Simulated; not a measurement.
# Simulated STM of Pt(533), part 3 of 3

What would an STM show on Pt(533) at several biases?

Plane-wave DFT, r2SCAN, built-in PAW (the session's first sound run).

So far, work function, upper face (eV): step 2 (relaxation) 5.69; step 3 (band densities for the images) 5.71.

## Step 4: A changed input

Level of this step: plane-wave DFT, r2SCAN, built-in PAW; Tersoff-Hamann images.

A run with a changed input: it repeats the earlier run that gave the images with kpoints.mp_grid.grid from [22, 8, 1] to [6, 2, 1]; its output block differs too.

The input, input.yaml:

```yaml
crystal:
  lattice:
    - [2.77185858, 0.0, 0.0]
    - [-1.38592929, 9.08814613, 0.0]
    - [0.0, 0.0, 22.977943957]
  atoms:
    - { symbol: Pt, position: [0.11627907, 0.23255814, 0.3699199552] }
    - { symbol: Pt, position: [0.488372095, 0.97674419, 0.3959359642] }
    - { symbol: Pt, position: [0.860465115, 0.72093023, 0.4219519731] }
    - { symbol: Pt, position: [0.2359545118, 0.469756038, 0.4361695167] }
    - { symbol: Pt, position: [0.6166070909, 0.2315072871, 0.4756402259] }
    - { symbol: Pt, position: [0.9831346196, 0.9657252766, 0.4994914385] }
    - { symbol: Pt, position: [0.344813541, 0.6926983747, 0.5224202788] }
    - { symbol: Pt, position: [0.7236955834, 0.4517203812, 0.5629260298] }
    - { symbol: Pt, position: [0.1003146698, 0.2034837614, 0.5818711336] }
    - { symbol: Pt, position: [0.476514243, 0.9545361954, 0.6034257877] }
    - { symbol: Pt, position: [0.85139852, 0.7048567312, 0.6229738295] }
kpoints:
  mp_grid: { grid: [6, 2, 1] }
hamiltonian:
  xc: r2scan
scf:
  occupations: { method: fermi_dirac, width: 0.05 }
  convergence: { dr2_threshold: 1.0e-09 }
  n_extra_bands: 23
efield:
  axis: 3
  dipole_correction: true
  ramp_position: 0.97
  ramp_width: 0.06
output:
  band_densities: [{ e_range: [-0.4, 0] }, { e_range: [0, 0.4] }]
  write_potential: true
  write_density: true
  volumetric_format: npy
```

Started as:

```console
> dft run input.yaml --threads 4 --pin off --max-ram 12288MiB --backend cpu --events-out ev --progress --plain --runs-dir out
```

Numbers of over 12 decimals in the logs are rounded to 6 here.

The log of the run:

```text
[...]
Crystal: 11 atoms, lattice volume = 578.839 Å³
Basis set: ecut = 500 eV, 14591 PW (Γ), exchange–correlation on 96×288×720 points (64 copies of the dense FFT grid, shifted against one another)
Bands: 122, of which v1, the nominal top of the filled ones, is band 99 counted from 1 (98 counted from 0)
Symmetry: 1 space group operations
[...]
k-points: 8 of 12 (time reversal used)
[...]
SCF iter   1: F=—  HF=-137898.951322 eV  |F-HF|=—  |Δ(HF+E_count)|=         —  Δρ=1.04e-2  dr2=5.20e-1  dr2_τ=1.61e-1  ethr=1.77e-3  p=-0.004 e·Å  D=-1.25e-3 V/Å  ΔV_dip=0.03 eV  dr2_dipole=2.25e-3  V_vac-E_F(+/−)=5.77/5.74 eV  ⟨swp⟩=7.9  Hψ=4161  notcnv=0  defer=61
[...]
SCF iter  20: F=-137899.031435 eV  HF=-137899.031435 eV  |F-HF|=1.16e-10  |Δ(HF+E_count)|=  2.91e-10  Δρ=1.08e-7  dr2=3.06e-10  dr2_τ=8.51e-12  ethr=1.00e-12  p=-0.001 e·Å  D=-4.31e-4 V/Å  ΔV_dip=0.01 eV  dr2_dipole=3.96e-13  V_vac-E_F(+/−)=5.73/5.72 eV  ⟨swp⟩=4.0  Hψ=2232  notcnv=0
SCF 1 converged in 20 iterations: F = -137899.031435 eV  dr2 = 3.06e-10
[...]
SCF converged after 20 iterations
[...]
Free energy (F): -137899.031435 eV
[...]
Internal energy: -137898.882134 eV  (E = F + TS)
E sigma→0 (E₀):  -137898.956784 eV
Entropy (-TS):   -0.149301 eV (-13.573 meV/atom)
Fermi energy:    2.458707 eV
Dipole field:    D = -0.000431 V/Å  (p = -0.001380 e·Å, saw-weighted, corrected)
Work function:   Φ+ = 5.7303 eV   Φ− = 5.7204 eV
[...]
--- Band table (eV; the first three rows and the last of 8) ---
  k-point 0: bands = [... 95 lower, 1.9246, 1.9920, 2.0056, 2.0733, 2.2366, 2.5116, 2.6399, 2.6792, ... 19 higher]
  k-point 1: bands = [... 95 lower, 2.1834, 2.2275, 2.2868, 2.3921, 2.3943, 2.4803, 2.5461, 2.5749, ... 19 higher]
  k-point 2: bands = [... 95 lower, 1.7233, 2.0810, 2.1396, 2.2168, 2.2799, 2.4163, 2.6234, 2.7265, ... 19 higher]
  k-point 7: bands = [... 95 lower, 2.8039, 2.8403, 2.9703, 3.1663, 4.1239, 4.7824, 4.8387, 5.1001, ... 19 higher]
--- Band densities, each state counted as filled ---
  window                                       electrons  max residual (eV)  cut levels
  e_range: [-0.4, 0]                            8.166667             2.3e-6           0
  e_range: [0, 0.4]                             5.500000             5.5e-6           0
```

Wall time 87 s (4 threads of Arm Neoverse V1, shared host); peak memory 2.9 GiB; 5.7 min of CPU time.

```
                                      quantity   this run  earlier run  difference
                work function, upper face (eV)      5.730        5.710       0.021
                 dipole along the normal (e·Å)  -0.001380     -5.63e-4     -8.2e-4
                decay constant at -0.4 V (Å⁻¹)      1.382        1.361       0.020
                decay constant at +0.4 V (Å⁻¹)      1.280        1.285     -0.0052
corrugation at +0.4 V, setpoint from 2.5 Å (Å)     0.9620        1.398       -0.44
```

What moves beyond 0.01 in its unit (for the dipole 0.5 % and 5e-5 e·Å, for corrugations under 0.1 Å a tenth of their size): corrugation at +0.4 V, setpoint from 2.5 Å (-0.436 Å), dipole along the normal (-0.000817 e·Å), work function, upper face (+0.0205 eV) and decay constant at -0.4 V (+0.0202 Å⁻¹).

The change shows in the results, which are not taken further.

## Step 5: Varying the input

An input spoilt on purpose, to show how the run answers: it repeats the earlier run that gave the images with efield.axis from 3 to 0, and scf.max_iter set to 50; its output block differs too.

input.yaml, as its differences from that of step 4:

```diff
@@ -18,3 +18,3 @@
 kpoints:
-  mp_grid: { grid: [6, 2, 1] }
+  mp_grid: { grid: [22, 8, 1] }
 hamiltonian:
@@ -25,4 +25,5 @@
   n_extra_bands: 23
+  max_iter: 50
 efield:
-  axis: 3
+  axis: 0
   dipole_correction: true
```

The log of the run:

```text
Error: invalid value for `efield.axis`: must be in [1, 3]; got 0
```

Elapsed: 0.02 s, on 4 threads; peak memory 0.031 GiB.

The program refused the input before any cycle.

The program's message: “Error: invalid value for `efield.axis`: must be in [1, 3]; got 0”

The fault put into the input: an axis of 0, outside the range 1 to 3.

## Step 6: Results

```
work function                                                        : 5.71 eV
filled states, sample bias -0.05 V, setpoint the mean density at 4 Å : corrugation 1.4 Å, highest over Pt
filled states, sample bias -0.4 V, setpoint the mean density at 4 Å  : corrugation 1.2 Å, highest over Pt
filled states, sample bias -1.2 V, setpoint the mean density at 4 Å  : corrugation 1.2 Å, highest over Pt
empty states, sample bias +0.05 V, setpoint the mean density at 4 Å  : corrugation 1.3 Å, highest over Pt
empty states, sample bias +0.4 V, setpoint the mean density at 2.5 Å : corrugation 1.4 Å, highest over Pt
empty states, sample bias +0.4 V, setpoint the mean density at 4 Å   : corrugation 0.98 Å, highest over Pt
empty states, sample bias +1.2 V, setpoint the mean density at 2.5 Å : corrugation 1.3 Å, highest over Pt
empty states, sample bias +1.2 V, setpoint the mean density at 4 Å   : corrugation 0.93 Å, highest over Pt
```

The bright spots lie over Pt in the filled states and over Pt in the empty states, with corrugations from 0.93 to 1.4 Å. Between 3 and 5 Å the density falls as exp(−2κz) with κ from 1.22 to 1.38 Å⁻¹, so the current drops by a factor of 11 to 16 per ångström. On this stepped face the corrugation is mostly the profile of the step. Windows of 0.1 eV or less hold few states of the mesh, so their images are sensitive to sampling. The Tersoff-Hamann model takes an s-wave tip and leaves out forces between tip and sample. Images nearer than 3 Å are at the edge of what it can describe. The in-plane cell was held at the value typed in, not relaxed. Spin-orbit coupling is left out, which matters for the bands of elements this heavy.

[Logs are printed without paths, hosts, clocks, repeated set-up lines and the standing remarks that a program may print on its own settings, such as how far it seeks lower states.]

[Hosts, paths, dates, database ids (printed as entryN), source tags and the programs' standing remarks are cut or masked in the printed files.]
